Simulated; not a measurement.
### The stack of 1T-BiSeCl under alpha-In2Se3 ferroelectric layer, shifted by two thirds of the diagonal between two gates

The cell holds 8 atoms: 1 Cl, 1 Bi, 4 Se and 2 In. Its edges and angles: a = 3.999 Å, b = 3.999 Å, c = 55.642 Å, α = 90.0°, β = 90.0°, γ = 120.0°. Regions: layer 1: 1T-BiSeCl, 3 atoms (1 Cl, 1 Bi and 1 Se); layer 2: alpha-In2Se3 ferroelectric layer, 5 atoms (3 Se and 2 In). Vacuum lies along c.

```xyz
8
Lattice="3.9992 0.0000 0.0000 -1.9996 3.4634 0.0000 0.0000 0.0000 55.6425" Properties=species:S:1:pos:R:3
Cl    1.9996    1.1545   21.5000
Bi    0.0000    0.0000   23.2320
Se    0.0000    2.3089   24.8411
Se    1.9996    1.1545   27.4291
In    0.0000    0.0000   28.6771
Se    0.0000    0.0000   31.1773
In    0.0000    2.3089   32.8204
Se    1.9996    1.1545   34.1425
```

```
method                                   : plane-wave DFT, PBEsol-D3(BJ), built-in PAW (and 2 further levels or steps)
program                                  : unnamed code
settings of one run                      : cutoff 420 eV, 24×24×1 k-mesh, Fermi-Dirac occupations, smearing width 0.02585 eV, 2 layers, gates two, opposite, displacement field 0, PAW set soft 2, distance from the layer to a gate 5 Å
cost                                     : 8 runs, 43 min in all on 4 threads of Arm Neoverse V1, shared host (the runs of this entry)
notes                                    : The program’s warnings: xc potential rough in thin density. Spin-orbit coupling is left out, which matters for the bands of elements this heavy.
gap with uncharged gates                 : 0.544 eV
electrostatic distance between the gates : 9.20 Å
geometric distance between the gates     : 22.6 Å
gap at 4.34 V/nm                         : 0.211 eV
```

The gap goes from 0.54 to 0.21 eV at 4.3 V/nm. The layers screen the field: the voltage is that of a vacuum gap 13.4 Å narrower than the real distance.

[Logs are printed without paths, hosts, clocks, repeated set-up lines and the standing remarks that a program may print on its own settings, such as how far it seeks lower states.]

[Hosts, paths, dates, database ids (printed as entryN), source tags and the programs' standing remarks are cut or masked in the printed files.]

[Maps of the electrostatic potential energy from the program leave out the sawtooth potential of an applied field or a dipole correction, so their vacuum need not be flat; planar profiles and work functions include it.]
